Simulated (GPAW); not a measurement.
# STM contrast on Cr2CCl2 MXene monolayer

Aim: Tersoff-Hamann images of Cr2CCl2 MXene monolayer at several biases.

Calculated with GPAW 26.7.0; GPAW, PAW setups; layer in a repeated cell with vacuum, relaxation of atoms and in-plane cell, in the first sound run; inputs show where later runs differ.

### 1. Set-up

The cell holds 5 atoms: 2 Cl, 2 Cr and 1 C. Cell: a = 2.836 Å, b = 2.836 Å, c = 21.385 Å, α = 90.0°, β = 90.0°, γ = 120.0°. Vacuum lies along c.

### 2. Relaxing the atoms

Forces are removed first; all later runs use this geometry.

run.py reads:

```python
import json
import numpy as np
from ase import Atoms
from ase.filters import FrechetCellFilter
from ase.optimize import BFGS
from gpaw import GPAW, PW

slab = Atoms(
    ['Cl', 'Cr', 'C', 'Cr', 'Cl'],
    positions=[
        [-0.00000, 1.63735, 8.00000],
        [1.41799, 0.81868, 9.57370],
        [0.00000, 0.00000, 10.69270],
        [-0.00000, 1.63735, 11.81170],
        [1.41799, 0.81868, 13.38539]],
    cell=[[2.83598, 0.0, 0.0], [-1.41799, 2.45603, 0.0], [0.0, 0.0, 21.3854]],
    pbc=[True, True, True],
    magmoms=[0.0, 2.0, 0.0, 2.0, 0.0])

slab.calc = GPAW(mode=PW(600), xc='PBE', kpts={'size': (12, 12, 1), 'gamma': True},
                 occupations={'name': 'fermi-dirac', 'width': 0.05}, nbands='160%',
                 convergence={'density': 1e-05}, maxiter=200,
                 symmetry={'tolerance': 1e-3}, txt='slab.txt')
result = {}
# The in-plane cell is free; stress needs a cell that repeats along all three vectors
path = []
opt = BFGS(FrechetCellFilter(slab, mask=[1, 1, 0, 0, 0, 1]), maxstep=0.2)
opt.attach(lambda: path.append((slab.get_potential_energy(), slab.positions.tolist(), slab.get_forces().tolist())))
result['relaxed'] = bool(opt.run(fmax=0.02, steps=45))
result['path'] = path
result['cell'] = slab.cell.tolist()
print('in-plane lattice', slab.cell.cellpar().round(4)[[0, 1, 5]])
energy = slab.get_potential_energy()
fermi = slab.calc.get_fermi_level()
v = slab.calc.get_electrostatic_potential().mean((0, 1)) - fermi
n = slab.calc.get_pseudo_density().mean((0, 1))
L = slab.cell[2, 2]
z = np.arange(len(v)) * L / len(v)
low, high = slab.positions[:, 2].min(), slab.positions[:, 2].max()
below, above = np.interp([low - 5.8, high + 5.8], z, v)
slopes = [np.interp(x, z, np.gradient(v, z)) for x in (low - 5.8, high + 5.8)]
eps = np.array([[slab.calc.get_eigenvalues(k, s) for k in range(len(slab.calc.get_ibz_k_points()))]
                for s in range(slab.calc.get_number_of_spins())]) - fermi
top, bottom = eps[eps < 0].max(), eps[eps > 0].min()
dipole = slab.get_dipole_moment()[2]
print(f'energy {energy:.4f} eV, Fermi level {fermi:.4f} eV, dipole {dipole:.5f} e A')
print(f'potential 5.8 A off the faces, from the Fermi level: lower {below:.4f} eV, upper {above:.4f} eV')
print(f'slope of the potential there: lower {slopes[0]:.5f}, upper {slopes[1]:.5f} eV/A')
print(f'nearest levels on the mesh: {top:.4f} and {bottom:.4f} eV')
print('magnetic moment', round(slab.get_magnetic_moment(), 3))
result.update(energy=energy, fermi=fermi, dipole=dipole, below=below, above=above, slopes=slopes, edges=[top, bottom],
              z=z.tolist(), v=v.tolist(), n=n.tolist(), positions=slab.positions.tolist(),
              forces=slab.get_forces(apply_constraint=False).tolist(), moments=slab.get_magnetic_moments().tolist())
json.dump(result, open('result.json', 'w'))
```

Launch:

```bash
$ OMP_NUM_THREADS=1 OPENBLAS_NUM_THREADS=1 python run.py
```

Output:

```text
Step          Energy          fmax
BFGS:    0      -31.706008        3.037576
BFGS:    1      -32.156775        2.714488
BFGS:    2      -33.006361        1.733991
BFGS:    3      -33.251653        1.166885
BFGS:    4      -33.357170        1.249640
BFGS:    5      -33.521224        1.102817
BFGS:    6      -33.637256        0.727903
BFGS:    7      -33.680259        0.455278
BFGS:    8      -33.688908        0.471799
BFGS:    9      -33.717796        0.336867
BFGS:   10      -33.735736        0.415834
BFGS:   11      -33.487808        2.325618
BFGS:   12      -33.757713        0.272214
BFGS:   13      -33.761935        0.040465
BFGS:   14      -33.761963        0.035305
BFGS:   15      -33.761957        0.030792
BFGS:   16      -33.761934        0.029960
BFGS:   17      -33.761878        0.026494
BFGS:   18      -33.761883        0.026766
BFGS:   19      -33.761902        0.029435
BFGS:   20      -33.761800        0.020259
BFGS:   21      -33.761805        0.007256
in-plane lattice [  3.178   3.178 120.   ]
energy -33.7467 eV, Fermi level -0.4179 eV, dipole 0.00019 e A
potential 5.8 A off the faces, from the Fermi level: lower 5.2039 eV, upper 5.2042 eV
slope of the potential there: lower -0.00012, upper -0.00003 eV/A
nearest levels on the mesh: -0.0251 and 0.0107 eV
magnetic moment 3.262
```

Run time: 58 min. Hardware: 1 thread of Arm Neoverse V2, shared host; peak memory 0.68 GiB.

This step gave:

| Quantity | Value |
| --- | --- |
| dipole along the normal | 1.93e-4 e·Å |
| levels nearest the Fermi level on the mesh | -0.02512, 0.01072 eV from the Fermi level |
| site moments | 0.002960, 1.621, -0.09347, 1.621, 0.002960 μB |
| sum of the site moments | 3.154 μB |

The electrostatic potential energy of an electron (without an applied field's), less the Fermi level, planar mean oscillates, so the rows of the table below give means over windows of 1.37 Å about each position, cut where the curve ends. Its maxima inside the range that stand out by 2 % of the span (Å: eV): 8.9: -2.97, 10.3: -10.3, 11.1: -10.3, 12.5: -2.97. Its minima: 8.1: -18.9, 9.8: -14.7, 10.7: -13.3, 11.6: -14.7, 13.3: -18.9.

The electrostatic potential energy of an electron (without an applied field's), less the Fermi level, planar mean by z; means over each step:

```
z (Å)  electrostatic potential energy of an electron (without an applied field's), less the Fermi level, planar mean (eV)
 0.69                                                                                                                5.20
 2.06                                                                                                                5.20
 3.43                                                                                                                5.20
 4.79                                                                                                                5.20
 6.17                                                                                                                5.05
 7.54                                                                                                               -4.89
 8.91                                                                                                               -7.68
10.28                                                                                                               -12.4
11.65                                                                                                               -10.8
13.02                                                                                                               -10.2
14.39                                                                                                                2.67
15.76                                                                                                                5.18
17.12                                                                                                                5.20
18.50                                                                                                                5.20
19.86                                                                                                                5.20
21.23                                                                                                                5.20
```

Table of pseudo valence density, planar mean by z:

```csv
z (Å),"pseudo valence density, planar mean (e/Å³)"
4.5,1.8e-5
5.0,9.2e-5
5.5,4.7e-4
6.0,0.00245
6.5,0.0134
7.0,0.0767
7.5,0.343
8.0,0.511
8.5,0.541
9.0,0.328
9.5,0.464
10.0,0.594
10.5,0.616
11.0,0.605
11.5,0.609
12.0,0.388
12.5,0.356
13.0,0.569
13.5,0.527
14.0,0.258
14.5,0.0529
15.0,0.00937
15.5,0.00171
16.0,3.3e-4
16.5,6.4e-5
17.0,1.3e-5
```

Site moment by atom:

```csv
atom,site moment (μB)
Cl1,0.00
Cr2,1.62
C3,-0.09
Cr4,1.62
Cl5,0.00
```

The relaxation lowered the energy of the cell by 2.07 eV (energies extrapolated to zero smearing; the optimiser's log prints free energies). The largest force left on a free atom is 0.0073 eV/Å.

### 3. Plane waves, PBE

With the geometry fixed, the planar mean of the potential gives the vacuum level on each side.

This step: GPAW, PAW setups; slab in vacuum (GPAW 26.7.0).

The cell differs from the one that the last finished run ended in (c 21.385 → 21.166 Å).

run.py reads:

```python
import json
import numpy as np
from ase import Atoms
from ase.dft.stm import STM
from gpaw import GPAW, PW

slab = Atoms(
    ['Cl', 'Cr', 'C', 'Cr', 'Cl'],
    positions=[
        [-0.00000, 1.83484, 8.00000],
        [1.58902, 0.91743, 9.65187],
        [-0.00000, -0.00000, 10.58319],
        [-0.00000, 1.83484, 11.51451],
        [1.58902, 0.91743, 13.16637]],
    cell=[[3.17805, -0.0, 0.0], [-1.58902, 2.75227, 0.0], [0.0, 0.0, 21.1664]],
    pbc=[True, True, False],
    magmoms=[0.0, 2.0, 0.0, 2.0, 0.0])

slab.calc = GPAW(mode=PW(500), xc='PBE', kpts={'size': (12, 12, 1), 'gamma': True},
                 occupations={'name': 'fermi-dirac', 'width': 0.05}, nbands='160%',
                 convergence={'density': 1e-05}, maxiter=200,
                 poissonsolver={'dipolelayer': 'xy'},
                 symmetry={'tolerance': 1e-3}, txt='slab.txt')
result = {}
energy = slab.get_potential_energy()
fermi = slab.calc.get_fermi_level()
v = slab.calc.get_electrostatic_potential().mean((0, 1)) - fermi
n = slab.calc.get_pseudo_density().mean((0, 1))
L = slab.cell[2, 2]
z = np.arange(len(v)) * L / len(v)
low, high = slab.positions[:, 2].min(), slab.positions[:, 2].max()
below, above = np.interp([low - 5.8, high + 5.8], z, v)
slopes = [np.interp(x, z, np.gradient(v, z)) for x in (low - 5.8, high + 5.8)]
eps = np.array([[slab.calc.get_eigenvalues(k, s) for k in range(len(slab.calc.get_ibz_k_points()))]
                for s in range(slab.calc.get_number_of_spins())]) - fermi
top, bottom = eps[eps < 0].max(), eps[eps > 0].min()
dipole = slab.get_dipole_moment()[2]
print(f'energy {energy:.4f} eV, Fermi level {fermi:.4f} eV, dipole {dipole:.5f} e A')
print(f'potential 5.8 A off the faces, from the Fermi level: lower {below:.4f} eV, upper {above:.4f} eV')
print(f'slope of the potential there: lower {slopes[0]:.5f}, upper {slopes[1]:.5f} eV/A')
print(f'nearest levels on the mesh: {top:.4f} and {bottom:.4f} eV')
print('magnetic moment', round(slab.get_magnetic_moment(), 3))
result.update(energy=energy, fermi=fermi, dipole=dipole, below=below, above=above, slopes=slopes, edges=[top, bottom],
              z=z.tolist(), v=v.tolist(), n=n.tolist(), positions=slab.positions.tolist(),
              forces=slab.get_forces(apply_constraint=False).tolist(), moments=slab.get_magnetic_moments().tolist())

# Images need the states of the whole zone, up to time reversal
slab.calc = slab.calc.fixed_density(symmetry={'point_group': False}, txt='states.txt', nbands='220%',
                                    convergence={'bands': 'CBM+0.8'})
stm = STM(slab)
result['stm'] = []
for bias in [-0.5, 0.5]:
    height = high + 3.0
    current = stm.get_averaged_current(bias, height)
    x, y, h = stm.scan(bias, current)
    i, f = divmod(height / L * stm.ldos.shape[2], 1)
    I = abs((1 - f) * stm.ldos[:, :, int(i)] + f * stm.ldos[:, :, int(i) + 1])
    print(f'bias {bias} V: mean current at 3.0 A {current:.4e}, corrugation {np.ptp(h):.4f} A')
    result['stm'].append(dict(bias=bias, current=current, h=(h - high).tolist(), I=I.tolist()))
json.dump(result, open('result.json', 'w'))
```

Output:

```text
energy -33.7125 eV, Fermi level -0.3679 eV, dipole -0.00004 e A
potential 5.8 A off the faces, from the Fermi level: lower 5.2001 eV, upper 5.2076 eV
slope of the potential there: lower -0.00009, upper 0.00009 eV/A
nearest levels on the mesh: -0.0248 and 0.0102 eV
magnetic moment 3.261
bias -0.5 V: mean current at 3.0 A 1.4588e-05, corrugation 0.0958 A
bias 0.5 V: mean current at 3.0 A 5.1802e-06, corrugation 0.1507 A
```

It took 13 min on 1 thread; peak memory 0.89 GiB.

This step gave:

| Property | Result |
| --- | --- |
| dipole along the normal | -4.40e-5 e·Å |
| levels nearest the Fermi level on the mesh | -0.02484, 0.01016 eV from the Fermi level |
| upper work function | 5.208 eV |
| lower work function | 5.200 eV |
| site moments | 0.002908, 1.620, -0.09344, 1.620, 0.002908 μB |
| corrugation -0.5 | 0.09583 Å |
| corrugation 0.5 | 0.1507 Å |
| sum of the site moments | 3.153 μB |

The electrostatic potential energy of an electron (without an applied field's), less the Fermi level, planar mean oscillates, so the rows of the table below give means over windows of 1.42 Å about each position, cut where the curve ends. Its maxima inside the range that stand out by 2 % of the span (Å: eV): 8.8: -2.97, 10.2: -10.2, 11.0: -10.2, 12.4: -2.97. Its minima: 8.0: -18.8, 9.6: -14.7, 10.6: -13.3, 11.5: -14.7, 13.1: -18.8.

Electrostatic potential energy of an electron (without an applied field's), less the Fermi level, planar mean against z; means over each step:

```csv
z (Å),"electrostatic potential energy of an electron (without an applied field's), less the Fermi level, planar mean (eV)"
0.71,5.20
2.13,5.20
3.55,5.20
4.97,5.20
6.39,4.71
7.81,-8.96
9.23,-8.64
10.65,-11.6
12.07,-8.07
13.49,-7.97
14.91,4.89
16.33,5.20
17.75,5.21
19.17,5.21
20.59,5.21
```

The pseudo valence density, planar mean oscillates, so the rows of the table below give means over windows of 1 Å about each position, cut where the curve ends. Its maxima inside the range that stand out by 2 % of the span (Å: e/Å³): 7.7: 0.529, 8.3: 0.568, 9.6: 0.609, 10.6: 0.621, 11.5: 0.609, 12.9: 0.568, 13.4: 0.529. Its minima: 7.9: 0.505, 9.1: 0.315, 10.0: 0.576, 11.2: 0.576, 12.1: 0.315, 13.2: 0.505.

Table of pseudo valence density, planar mean by z; means over each step:

```csv
z (Å),"pseudo valence density, planar mean (e/Å³)"
4,8.1e-6
5,2.0e-4
6,0.00601
7,0.155
8,0.516
9,0.391
10,0.594
11,0.603
12,0.411
13,0.514
14,0.227
15,0.0106
16,3.4e-4
17,1.4e-5
```

Tip height over the top atom over a1 and a2. Sample bias -0.5 V, constant current at the mean current 3.0 Å over the top atom.

Ten even steps from '_' (2.948 Å) to '@' (3.044 Å):
```
====================================
========------::::::------==========
======--::::........::::--==========
++==--::::..______..::::--==++++++++
++==--::..________..::--==++++****++
++==--..__________..--==++**********
++==::..________..::==++**########**
++==::..______..::==++**##%%%%%%##**
++==::........::==++**%%%%@@@@%%%%**
++==--::::::--==++**%%%%@@@@@@%%%%**
++==--::::--==++**%%%%@@@@@@@@%%%%**
++==------==++**##%%@@@@@@@@@@%%##**
++========++**##%%@@@@@@@@@@@@%%##**
++======++++**##%%@@@@@@@@@@%%##**++
========++****##%%%%%%%%%%%%##****++
========++****####%%%%%%####****++==
========++++****************++++====
========++++++++++++++++++++++======
```
Columns: a1 from 0 to 0.944; rows upwards: a2 from 0 to 0.944.

Local density of states summed over the bias window over a1 and a2. Sample bias -0.5 V, constant height 3.0 Å over the top atom.

Ten even steps from '_' (1.28 × 1e-5 arbitrary) to '@' (1.66 × 1e-5 arbitrary):
```
------------------------------------
----------::::::::::::::------------
--------::............::--------====
==----::....______....::----========
==--::....________....::--====++++==
==--::..__________..::--==++******++
==--::..________..::--==++**####**++
==--::..______..::--==**####%%####**
==--::........::--==**##%%%%%%%%##**
==--::......::--==**##%%@@@@@@%%##**
==--::::::::--==**##%%@@@@@@@@%%##**
==----------==++##%%@@@@@@@@@@%%##++
==--------==++**##%%@@@@@@@@%%##**++
==------====**##%%%%@@@@@@%%%%##**==
--------==++**####%%%%%%%%####**++==
------====++****##########****++====
------======++++********++++======--
--------======================------
```
Columns: a1 from 0 to 0.944; rows upwards: a2 from 0 to 0.944.

Tip height over the top atom over a1 and a2. Sample bias 0.5 V, constant current at the mean current 3.0 Å over the top atom.

Values in Å, 12 rows by 16 columns, each cell a mean:
```
2.99 2.99 2.99 2.98 2.98 2.98 2.98 2.98 2.98 2.98 2.98 2.98 2.99 2.99 2.99 2.99
2.99 2.99 2.98 2.97 2.96 2.95 2.95 2.95 2.95 2.96 2.97 2.98 2.98 2.99 2.99 2.99
3.00 2.98 2.97 2.95 2.94 2.93 2.92 2.92 2.94 2.95 2.97 2.98 3.00 3.00 3.01 3.00
3.00 2.98 2.96 2.94 2.92 2.91 2.91 2.92 2.95 2.97 2.98 3.00 3.01 3.02 3.02 3.01
3.00 2.98 2.96 2.93 2.92 2.92 2.93 2.95 2.97 2.99 3.01 3.03 3.03 3.03 3.03 3.02
3.00 2.98 2.96 2.94 2.93 2.94 2.95 2.98 3.00 3.02 3.03 3.04 3.04 3.04 3.03 3.02
3.00 2.98 2.96 2.96 2.96 2.97 2.99 3.01 3.03 3.04 3.05 3.05 3.05 3.05 3.04 3.02
3.00 2.98 2.97 2.97 2.98 2.99 3.01 3.03 3.04 3.05 3.05 3.06 3.05 3.05 3.03 3.02
3.00 2.99 2.98 2.99 3.00 3.01 3.03 3.04 3.05 3.05 3.05 3.05 3.05 3.04 3.03 3.01
2.99 2.99 2.99 2.99 3.01 3.02 3.03 3.04 3.04 3.05 3.05 3.04 3.04 3.03 3.02 3.00
2.99 2.99 2.99 3.00 3.01 3.02 3.02 3.03 3.03 3.03 3.03 3.02 3.02 3.01 3.00 2.99
2.99 2.99 2.99 2.99 3.00 3.00 3.01 3.01 3.01 3.01 3.01 3.00 3.00 3.00 2.99 2.99
```
Columns: a1 from 0 to 0.944; rows upwards: a2 from 0 to 0.944.

Local density of states summed over the bias window over a1 and a2. Sample bias 0.5 V, constant height 3.0 Å over the top atom.

Ten even steps from '_' (4.23 × 1e-6 arbitrary) to '@' (6.13 × 1e-6 arbitrary):
```
==========------====------==========
======------::::::::::------========
====----::::........::::----========
====--::::....__....::::--====++++++
==----::..________..::----==++++++++
==--::....______....::--==++******++
++--::..________..::--++**########**
++==::....__....::==++**##%%%%%%##**
++==::........::==++**##%%%%%%%%##**
++--::::::::::--++**##%%@@@@@@%%##**
++----::::----++**##%%@@@@@@@@%%##**
==----------==**##%%@@@@@@@@@@%%##**
====----====++##%%%%@@@@@@@@%%%%##++
==========++**##%%%%@@@@@@%%%%##**++
========++++**##%%%%%%%%%%%%##**++++
========++++**##############**++++==
========++++++************++++++====
==============++++++++++============
```
Columns: a1 from 0 to 0.944; rows upwards: a2 from 0 to 0.944.

The potential is flat to 8.5e-5 eV/Å where it is read, so the vacuum is wide enough.

### 4. A changed run

One more run, with changed settings.

run.py: that of step 3 with these lines changed.

```diff
@@ -3,4 +3,4 @@
 from ase import Atoms
-from ase.dft.stm import STM
 from gpaw import GPAW, PW
+from gpaw.external import ConstantElectricField
 
@@ -20,4 +20,5 @@
                  occupations={'name': 'fermi-dirac', 'width': 0.05}, nbands='160%',
-                 convergence={'density': 1e-05}, maxiter=200,
+                 convergence={'density': 1e-05}, maxiter=50,
                  poissonsolver={'dipolelayer': 'xy'},
+                 external=ConstantElectricField(3.0, [0, 0, 1]),
                  symmetry={'tolerance': 1e-3}, txt='slab.txt')
@@ -45,16 +46,2 @@
               forces=slab.get_forces(apply_constraint=False).tolist(), moments=slab.get_magnetic_moments().tolist())
-
-# Images need the states of the whole zone, up to time reversal
-slab.calc = slab.calc.fixed_density(symmetry={'point_group': False}, txt='states.txt', nbands='220%',
-                                    convergence={'bands': 'CBM+0.8'})
-stm = STM(slab)
-result['stm'] = []
-for bias in [-0.5, 0.5]:
-    height = high + 3.0
-    current = stm.get_averaged_current(bias, height)
-    x, y, h = stm.scan(bias, current)
-    i, f = divmod(height / L * stm.ldos.shape[2], 1)
-    I = abs((1 - f) * stm.ldos[:, :, int(i)] + f * stm.ldos[:, :, int(i) + 1])
-    print(f'bias {bias} V: mean current at 3.0 A {current:.4e}, corrugation {np.ptp(h):.4f} A')
-    result['stm'].append(dict(bias=bias, current=current, h=(h - high).tolist(), I=I.tolist()))
 json.dump(result, open('result.json', 'w'))
```

Output:

```text
gpaw.KohnShamConvergenceError: Did not converge!  See text output for help.
```

The job ended after 22 min (1 thread; peak memory 0.62 GiB).

The run stopped without converging, so none of its numbers is a property of the system.

The fault put into the input: a field far too strong, under a cap of 50 iterations, which ended the run (field = 3.0).

### 5. Outcome

```yaml
work_function_upper_and_lower_face: 5.208 and 5.200 eV
dipole_along_the_normal: -4.4e-5 e Å, near the numerical noise
corrugation_at_minus_0p5_v: 0.0958 Å
corrugation_at_0p5_v: 0.151 Å
```

In words: The corrugation at constant current is largest at 0.5 V, where the tip height varies by 0.15 Å over the cell. Negative sample bias images filled states, positive bias empty ones. The images are of Tersoff-Hamann type: an s-wave tip, no tip-sample forces, heights closer than in a microscope. The starting lattice was a guess from atomic radii; the relaxation moved it by 12 %. One magnetic start was tried; another order may lie lower. The layer's cell and atoms come from the relaxation; spin-orbit coupling and temperature are left out.

[Logs are printed without paths, hosts, clocks, repeated set-up lines and the standing remarks that a program may print on its own settings, such as how far it seeks lower states.]

[Hosts, paths, dates, database ids (printed as entryN), source tags and the programs' standing remarks are cut or masked in the printed files.]
